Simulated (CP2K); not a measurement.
# Core excitations of 2-cyanofuran, part 2 of 3

Aim: the absorption lines of gas-phase 2-cyanofuran (C K edge), atom by atom, and how they depend on functional, basis and the core-level correction.

CP2K 2026.2; core excitations of 2-cyanofuran by linear-response TDDFT with core-valence separation.

So far. Step 2 (Geometry): The optimisation converged. Bond lengths (Å): N1–C2 1.168, C2–C3 1.409, C3–C4 1.376, C3–O7 1.382, C4–C5 1.425, C5–C6 1.369, C6–O7 1.367, C–H 1.083.

### Step 3. C K edge, PBEh(45%), aug-cc-pVDZ (continued)

Level of this step: core excitations by linear-response TDDFT with core-valence separation, all-electron GAPW, PBEh(45%) (CP2K).

188 basis functions. The leading line of an atom is its first one with 35 % of the strongest within 2.5 eV of its lowest line over the strength cut. The first lines with a strength over 0.0015, states within 0.01 eV together:

```
                     atom  energy (eV)  states  strength, one atom
   C2 (bonded to C and N)       282.12       1              0.0361
                                282.21       1              0.0500
                                285.94       1              0.0230
                                287.10       1              0.0018
                                287.32       1              0.0040
                                287.43       1              0.0069
                                287.82       1              0.0017
 C3 (bonded to 2 C and O)       283.11       1              0.0386
                                285.45       1              0.0185
                                287.15       1              0.0036
                                287.85       1              0.0198
                                287.92       1              0.0025
                                288.38       1              0.0045
                                288.86       1              0.0051
 C4 (bonded to 2 C and H)       281.47       1              0.0481
                                284.73       1              0.0072
                                285.00       1              0.0113
                                285.40       1              0.0023
                                286.06       1              0.0037
                                286.56       1              0.0021
                                286.58       1              0.0034
 C5 (bonded to 2 C and H)       282.09       1              0.0411
                                283.32       1              0.0139
                                284.61       1              0.0106
                                285.64       1              0.0020
                                285.70       1              0.0027
                                285.81       1              0.0027
                                286.20       1              0.0023
C6 (bonded to C, O and H)       282.46       1              0.0539
                                286.09       1              0.0205
                                286.14       1              0.0045
                                286.50       1              0.0135
                                287.21       1              0.0040
                                287.73       1              0.0035
                                287.78       1              0.0057
```

On this uncorrected scale the thresholds (GW2X ionisation energy less its shift, from the run below) lie at C2 287.6, C3 288.9, C4 287.2, C5 286.9 and C6 288.4 eV; lines above them are discretised continuum.

Broadened with Gaussians of full width 0.5 eV, alike atoms added (oscillator strength per eV; rows of zeros left out):

```csv
E (eV),sum,C2,C3,C4
281.00,0.008,0.000,0.000,0.008
281.25,0.053,0.000,0.000,0.053
281.50,0.092,0.001,0.000,0.089
281.75,0.084,0.024,0.000,0.038
282.00,0.198,0.115,0.000,0.004
282.25,0.267,0.148,0.000,0.000
282.50,0.164,0.051,0.001,0.000
282.75,0.064,0.005,0.017,0.000
283.00,0.076,0.000,0.063,0.000
283.25,0.084,0.000,0.059,0.000
283.50,0.032,0.000,0.014,0.000
283.75,0.004,0.000,0.001,0.000
284.00,0.001,0.000,0.000,0.000
284.25,0.006,0.000,0.000,0.001
284.50,0.026,0.000,0.000,0.009
284.75,0.041,0.000,0.000,0.024
285.00,0.036,0.000,0.004,0.028
285.25,0.038,0.000,0.022,0.015
285.50,0.054,0.006,0.034,0.006
285.75,0.074,0.031,0.013,0.004
286.00,0.107,0.042,0.001,0.008
286.25,0.086,0.015,0.000,0.011
286.50,0.055,0.002,0.000,0.012
286.75,0.032,0.003,0.001,0.008
287.00,0.030,0.009,0.005,0.002
287.25,0.049,0.021,0.007,0.003
287.50,0.074,0.022,0.013,0.013
287.75,0.115,0.009,0.038,0.036
288.00,0.096,0.004,0.036,0.033
288.25,0.057,0.005,0.016,0.016
288.50,0.060,0.006,0.012,0.015
288.75,0.084,0.006,0.014,0.014
289.00,0.091,0.005,0.014,0.020
289.25,0.083,0.007,0.025,0.018
289.50,0.085,0.006,0.048,0.013
289.75,0.071,0.006,0.041,0.010
290.00,0.059,0.005,0.031,0.007
290.25,0.048,0.004,0.021,0.003
290.50,0.048,0.008,0.021,0.004
290.75,0.070,0.009,0.036,0.006
291.00,0.068,0.010,0.034,0.004
```

### Step 4. GW2X correction, C K edge

Changed: GW2X switched on. The orbitals of the earlier run with this functional and basis are copied in, so most of the SCF is skipped.

The input, run.inp:

```
&GLOBAL
  PROJECT mol
  RUN_TYPE ENERGY
  PRINT_LEVEL LOW
  PREFERRED_DIAG_LIBRARY SCALAPACK
&END GLOBAL
&FORCE_EVAL
  &DFT
    BASIS_SET_FILE_NAME EMSL_BASIS_SETS
    POTENTIAL_FILE_NAME POTENTIAL
    AUTO_BASIS RI_XAS MEDIUM
    CHARGE 0
    &MGRID
      CUTOFF 300
      REL_CUTOFF 50
      NGRIDS 5
    &END MGRID
    &QS
      METHOD GAPW
    &END QS
    &POISSON
      PERIODIC NONE
      PSOLVER WAVELET
    &END POISSON
    &SCF
      SCF_GUESS RESTART
      EPS_SCF 1.0E-07
      MAX_SCF 60
    &END SCF
    &XC
      &XC_FUNCTIONAL
        &HYB_GGA_XC_PBEH
          _BETA 0.45
        &END HYB_GGA_XC_PBEH
      &END XC_FUNCTIONAL
      &HF
        FRACTION 0.45
        &MEMORY
          MAX_MEMORY 4800
        &END MEMORY
      &END HF
    &END XC
    &XAS_TDP
      &DONOR_STATES
        DEFINE_EXCITED BY_INDEX
        ATOM_LIST 2 3 4 5 6
        STATE_TYPES 1s 1s 1s 1s 1s
        N_SEARCH 7
        LOCALIZE
      &END DONOR_STATES
      TAMM_DANCOFF T
      N_EXCITED 30
      GRID C 150 200
      &KERNEL
        RI_REGION 3
        &XC_FUNCTIONAL
          &HYB_GGA_XC_PBEH
            _BETA 0.45
          &END HYB_GGA_XC_PBEH
        &END XC_FUNCTIONAL
        &EXACT_EXCHANGE
          FRACTION 0.45
        &END EXACT_EXCHANGE
      &END KERNEL
      &GW2X
      &END GW2X
    &END XAS_TDP
    &LOCALIZE
    &END LOCALIZE
  &END DFT
  &SUBSYS
    &CELL
      ABC 14 14 14
      PERIODIC NONE
    &END CELL
    &TOPOLOGY
      &CENTER_COORDINATES
      &END CENTER_COORDINATES
    &END TOPOLOGY
    &COORD
      N     3.330410   -0.676048    0.206959
      C     2.189108   -0.433791    0.153096
      C     0.807946   -0.164295    0.075142
      C     0.081580    0.969923   -0.208559
      C    -1.290313    0.586767   -0.167932
      C    -1.311354   -0.747959    0.137519
      O    -0.042277   -1.232337    0.293328
      H     0.492507    1.950591   -0.419808
      H    -2.152564    1.219530   -0.345584
      H    -2.105044   -1.472382    0.275840
    &END COORD
    &KIND N
      BASIS_SET aug-cc-pVDZ
      POTENTIAL ALL
    &END KIND
    &KIND C
      BASIS_SET aug-cc-pVDZ
      POTENTIAL ALL
    &END KIND
    &KIND O
      BASIS_SET aug-cc-pVDZ
      POTENTIAL ALL
    &END KIND
    &KIND H
      BASIS_SET aug-cc-pVDZ
      POTENTIAL ALL
    &END KIND
  &END SUBSYS
&END FORCE_EVAL
```

Run with:

```
OMP_NUM_THREADS=2 cp2k.psmp -i run.inp -o run.out
```

Numbers of over 12 decimals in the logs are rounded to 6 here.

What it wrote:

```text
 [... SCF ...]
 Total energy:                                              -321.944787
 [...]
  # Start of calculations for donor state of type 1s for atom   4 of kind C
    The following localized MO(s) have been associated with the donor state(s)
    based on the overlap with the components of a minimal STO basis:
                                             Spin   MO index     overlap(sum)
                                                1          6          0.97952
    The next best overlap for spin 1 is 0.00000 for MO with index    1
    Mulliken population analysis retricted to the associated MO(s) yields:
                                                  Spin  MO index     charge
                                                     1         6      0.978
    - GW2X correction for donor MO with spin  1 and MO index    6:
                             iteration                convergence (eV)
                                     1                       11.193948
                                     2                        2.071839
                                     3                        0.027874
                                     4                        0.000004
      Final GW2X shift for this donor MO (eV):   5.810466
    Calculations done:
    First singlet XAS excitation energy (eV):                287.280792
    Ionization potentials for XPS (GW2X):                    293.015131
  # Start of calculations for donor state of type 1s for atom   5 of kind C
    The following localized MO(s) have been associated with the donor state(s)
    based on the overlap with the components of a minimal STO basis:
                                             Spin   MO index     overlap(sum)
                                                1          7          0.98093
    The next best overlap for spin 1 is 0.00000 for MO with index    1
    Mulliken population analysis retricted to the associated MO(s) yields:
                                                  Spin  MO index     charge
                                                     1         7      0.980
    - GW2X correction for donor MO with spin  1 and MO index    7:
                             iteration                convergence (eV)
[...]
Final GW2X shift for this donor MO (eV):   5.951631
    Calculations done:
    First singlet XAS excitation energy (eV):                288.045264
    Ionization potentials for XPS (GW2X):                    292.834215
  # Computing the RI 3-center Exchange integrals for batch    2(/   3) of 1 atoms of kind: C
  # Start of calculations for donor state of type 1s for atom   6 of kind C
    The following localized MO(s) have been associated with the donor state(s)
    based on the overlap with the components of a minimal STO basis:
                                             Spin   MO index     overlap(sum)
[...]
The next best overlap for spin 1 is 0.00000 for MO with index    1
    Mulliken population analysis retricted to the associated MO(s) yields:
                                                  Spin  MO index     charge
[...]
- GW2X correction for donor MO with spin  1 and MO index    4:
                             iteration                convergence (eV)
[...]
Final GW2X shift for this donor MO (eV):   5.769420
    Calculations done:
    First singlet XAS excitation energy (eV):                288.233633
    Ionization potentials for XPS (GW2X):                    294.181267
  # Computing the RI 3-center Exchange integrals for batch    3(/   3) of 2 atoms of kind: C
  # Start of calculations for donor state of type 1s for atom   2 of kind C
    The following localized MO(s) have been associated with the donor state(s)
    based on the overlap with the components of a minimal STO basis:
                                             Spin   MO index     overlap(sum)
[...]
The next best overlap for spin 1 is 0.00000 for MO with index    1
    Mulliken population analysis retricted to the associated MO(s) yields:
                                                  Spin  MO index     charge
[...]
- GW2X correction for donor MO with spin  1 and MO index    5:
                             iteration                convergence (eV)
[...]
Final GW2X shift for this donor MO (eV):   6.458764
    Calculations done:
    First singlet XAS excitation energy (eV):                288.578084
    Ionization potentials for XPS (GW2X):                    294.017258
  # Start of calculations for donor state of type 1s for atom   3 of kind C
    The following localized MO(s) have been associated with the donor state(s)
    based on the overlap with the components of a minimal STO basis:
                                             Spin   MO index     overlap(sum)
                                                1          3          0.98691
    The next best overlap for spin 1 is 0.00000 for MO with index    1
    Mulliken population analysis retricted to the associated MO(s) yields:
                                                  Spin  MO index     charge
                                                     1         3      0.986
    - GW2X correction for donor MO with spin  1 and MO index    3:
                             iteration                convergence (eV)
[...]
3                        0.031219
                                     4                        0.000006
      Final GW2X shift for this donor MO (eV):   5.473968
    Calculations done:
    First singlet XAS excitation energy (eV):                288.587106
    Ionization potentials for XPS (GW2X):                    294.329580
  !===========================================================================!
  !     End of TDDFPT driven X-rays absorption spectroscopy calculations      !
  !===========================================================================!
 ENERGY| Total FORCE_EVAL ( QS ) energy [hartree]           -320.373097
```

It took 42 s on 2 threads of Arm Neoverse V2, shared host; peak memory 2.4 GiB; 72 s of CPU time.

The closing ENERGY line (-320.373 Ha) differs from the SCF total energy (-321.945 Ha); it is printed after the GW2X step and isn't used here.

Against PBEh(45%) in aug-cc-pVDZ, the leading lines move by +6.46 eV (C2, to 288.58), +5.48 eV (C3, to 288.59), +5.81 eV (C4, to 287.28), +5.96 eV (C5, to 288.05) and +5.77 eV (C6, to 288.23).

```csv
atom,GW2X shift (eV),core ionisation energy (eV),leading line (eV),term value (eV)
C2,6.46,294.02,288.58,5.44
C3,5.47,294.33,288.59,5.74
C4,5.81,293.02,287.28,5.74
C5,5.95,292.83,288.05,4.78
C6,5.77,294.18,288.23,5.95
```

### Step 5. Another functional, C K edge

Changed: functional from PBEh(45%) to PBEh(60%).

The input, run.inp:

```
&GLOBAL
  PROJECT mol
  RUN_TYPE ENERGY
  PRINT_LEVEL LOW
  PREFERRED_DIAG_LIBRARY SCALAPACK
&END GLOBAL
&FORCE_EVAL
  &DFT
    BASIS_SET_FILE_NAME EMSL_BASIS_SETS
    POTENTIAL_FILE_NAME POTENTIAL
    AUTO_BASIS RI_XAS MEDIUM
    CHARGE 0
    &MGRID
      CUTOFF 300
      REL_CUTOFF 50
      NGRIDS 5
    &END MGRID
    &QS
      METHOD GAPW
    &END QS
    &POISSON
      PERIODIC NONE
      PSOLVER WAVELET
    &END POISSON
    &SCF
      SCF_GUESS ATOMIC
      EPS_SCF 1.0E-07
      MAX_SCF 60
    &END SCF
    &XC
      &XC_FUNCTIONAL
        &HYB_GGA_XC_PBEH
          _BETA 0.60
        &END HYB_GGA_XC_PBEH
      &END XC_FUNCTIONAL
      &HF
        FRACTION 0.6
        &MEMORY
          MAX_MEMORY 4800
        &END MEMORY
      &END HF
    &END XC
    &XAS_TDP
      &DONOR_STATES
        DEFINE_EXCITED BY_INDEX
        ATOM_LIST 2 3 4 5 6
        STATE_TYPES 1s 1s 1s 1s 1s
        N_SEARCH 7
        LOCALIZE
      &END DONOR_STATES
      TAMM_DANCOFF T
      N_EXCITED 30
      GRID C 150 200
      &KERNEL
        RI_REGION 3
        &XC_FUNCTIONAL
          &HYB_GGA_XC_PBEH
            _BETA 0.60
          &END HYB_GGA_XC_PBEH
        &END XC_FUNCTIONAL
        &EXACT_EXCHANGE
          FRACTION 0.6
        &END EXACT_EXCHANGE
      &END KERNEL
    &END XAS_TDP
    &LOCALIZE
    &END LOCALIZE
  &END DFT
  &SUBSYS
    &CELL
      ABC 14 14 14
      PERIODIC NONE
    &END CELL
    &TOPOLOGY
      &CENTER_COORDINATES
      &END CENTER_COORDINATES
    &END TOPOLOGY
    &COORD
      N     3.330410   -0.676048    0.206959
      C     2.189108   -0.433791    0.153096
      C     0.807946   -0.164295    0.075142
      C     0.081580    0.969923   -0.208559
      C    -1.290313    0.586767   -0.167932
      C    -1.311354   -0.747959    0.137519
      O    -0.042277   -1.232337    0.293328
      H     0.492507    1.950591   -0.419808
      H    -2.152564    1.219530   -0.345584
      H    -2.105044   -1.472382    0.275840
    &END COORD
    &KIND N
      BASIS_SET aug-cc-pVDZ
      POTENTIAL ALL
    &END KIND
    &KIND C
      BASIS_SET aug-cc-pVDZ
      POTENTIAL ALL
    &END KIND
    &KIND O
      BASIS_SET aug-cc-pVDZ
      POTENTIAL ALL
    &END KIND
    &KIND H
      BASIS_SET aug-cc-pVDZ
      POTENTIAL ALL
    &END KIND
  &END SUBSYS
&END FORCE_EVAL
```

What it wrote:

```text
 [... SCF ...]
 Total energy:                                              -321.954851
 [...]
  # Start of calculations for donor state of type 1s for atom   4 of kind C
    The following localized MO(s) have been associated with the donor state(s)
    based on the overlap with the components of a minimal STO basis:
                                             Spin   MO index     overlap(sum)
                                                1          6          0.98267
[...]
Mulliken population analysis retricted to the associated MO(s) yields:
                                                  Spin  MO index     charge
                                                     1         3      0.989
    Calculations done:
    First singlet XAS excitation energy (eV):                287.273258
  !===========================================================================!
  !     End of TDDFPT driven X-rays absorption spectroscopy calculations      !
  !===========================================================================!
 ENERGY| Total FORCE_EVAL ( QS ) energy [hartree]           -321.954851
```

Elapsed: 1.8 min, on 2 threads; peak memory 2.2 GiB; 3 min of CPU time.

Against PBEh(45%) in aug-cc-pVDZ, the leading lines move by +3.99 eV (C2, to 286.11), +4.16 eV (C3, to 287.27), +4.04 eV (C4, to 285.51), +4.09 eV (C5, to 286.18) and +3.96 eV (C6, to 286.42); the strength of C2's goes from 0.0361 to 0.0579.

### Step 6. GW2X on another functional, C K edge

Changed: functional from PBEh(45%) to PBEh(60%) and GW2X switched on. The orbitals of the earlier run with this functional and basis are copied in, so most of the SCF is skipped.

The input, run.inp:

```
&GLOBAL
  PROJECT mol
  RUN_TYPE ENERGY
  PRINT_LEVEL LOW
  PREFERRED_DIAG_LIBRARY SCALAPACK
&END GLOBAL
&FORCE_EVAL
  &DFT
    BASIS_SET_FILE_NAME EMSL_BASIS_SETS
    POTENTIAL_FILE_NAME POTENTIAL
    AUTO_BASIS RI_XAS MEDIUM
    CHARGE 0
    &MGRID
      CUTOFF 300
      REL_CUTOFF 50
      NGRIDS 5
    &END MGRID
    &QS
      METHOD GAPW
    &END QS
    &POISSON
      PERIODIC NONE
      PSOLVER WAVELET
    &END POISSON
    &SCF
      SCF_GUESS RESTART
      EPS_SCF 1.0E-07
      MAX_SCF 60
    &END SCF
    &XC
      &XC_FUNCTIONAL
        &HYB_GGA_XC_PBEH
          _BETA 0.60
        &END HYB_GGA_XC_PBEH
      &END XC_FUNCTIONAL
      &HF
        FRACTION 0.6
        &MEMORY
          MAX_MEMORY 4800
        &END MEMORY
      &END HF
    &END XC
    &XAS_TDP
      &DONOR_STATES
        DEFINE_EXCITED BY_INDEX
        ATOM_LIST 2 3 4 5 6
        STATE_TYPES 1s 1s 1s 1s 1s
        N_SEARCH 7
        LOCALIZE
      &END DONOR_STATES
      TAMM_DANCOFF T
      N_EXCITED 30
      GRID C 150 200
      &KERNEL
        RI_REGION 3
        &XC_FUNCTIONAL
          &HYB_GGA_XC_PBEH
            _BETA 0.60
          &END HYB_GGA_XC_PBEH
        &END XC_FUNCTIONAL
        &EXACT_EXCHANGE
          FRACTION 0.6
        &END EXACT_EXCHANGE
      &END KERNEL
      &GW2X
      &END GW2X
    &END XAS_TDP
    &LOCALIZE
    &END LOCALIZE
  &END DFT
  &SUBSYS
    &CELL
      ABC 14 14 14
      PERIODIC NONE
    &END CELL
    &TOPOLOGY
      &CENTER_COORDINATES
      &END CENTER_COORDINATES
    &END TOPOLOGY
    &COORD
      N     3.330410   -0.676048    0.206959
      C     2.189108   -0.433791    0.153096
      C     0.807946   -0.164295    0.075142
      C     0.081580    0.969923   -0.208559
      C    -1.290313    0.586767   -0.167932
      C    -1.311354   -0.747959    0.137519
      O    -0.042277   -1.232337    0.293328
      H     0.492507    1.950591   -0.419808
      H    -2.152564    1.219530   -0.345584
      H    -2.105044   -1.472382    0.275840
    &END COORD
    &KIND N
      BASIS_SET aug-cc-pVDZ
      POTENTIAL ALL
    &END KIND
    &KIND C
      BASIS_SET aug-cc-pVDZ
      POTENTIAL ALL
    &END KIND
    &KIND O
      BASIS_SET aug-cc-pVDZ
      POTENTIAL ALL
    &END KIND
    &KIND H
      BASIS_SET aug-cc-pVDZ
      POTENTIAL ALL
    &END KIND
  &END SUBSYS
&END FORCE_EVAL
```

What it wrote:

```text
 [... SCF ...]
 Total energy:                                              -321.954851
 [...]
  # Start of calculations for donor state of type 1s for atom   4 of kind C
    The following localized MO(s) have been associated with the donor state(s)
    based on the overlap with the components of a minimal STO basis:
                                             Spin   MO index     overlap(sum)
                                                1          6          0.98267
[...]
4                        0.000005
      Final GW2X shift for this donor MO (eV):   0.055266
    Calculations done:
    First singlet XAS excitation energy (eV):                287.328525
    Ionization potentials for XPS (GW2X):                    294.512621
  !===========================================================================!
  !     End of TDDFPT driven X-rays absorption spectroscopy calculations      !
  !===========================================================================!
 ENERGY| Total FORCE_EVAL ( QS ) energy [hartree]           -320.380629
```

Elapsed: 43 s, on 2 threads; peak memory 2.4 GiB.

The closing ENERGY line (-320.381 Ha) differs from the SCF total energy (-321.955 Ha); it is printed after the GW2X step and isn't used here.

Against PBEh(45%) in aug-cc-pVDZ, the leading lines move by +5.06 eV (C2, to 287.18), +4.22 eV (C3, to 287.33), +4.42 eV (C4, to 285.89), +4.60 eV (C5, to 286.69) and +4.33 eV (C6, to 286.79).

```
atom  GW2X shift (eV)  core ionisation energy (eV)  leading line (eV)  term value (eV)
  C2             1.06                       294.22             287.18             7.04
  C3             0.06                       294.51             287.33             7.18
  C4             0.38                       293.18             285.89             7.29
  C5             0.52                       292.95             286.69             6.26
  C6             0.37                       294.41             286.79             7.62
```

[end of part 2 of 3]

[Banner, clock and machine lines of the logs are left out without a mark of their own.]

[Logs are printed without paths, hosts, clocks, repeated set-up lines and the standing remarks that a program may print on its own settings, such as how far it seeks lower states.]

[Hosts, paths, dates, database ids (printed as entryN), source tags and the programs' standing remarks are cut or masked in the printed files.]
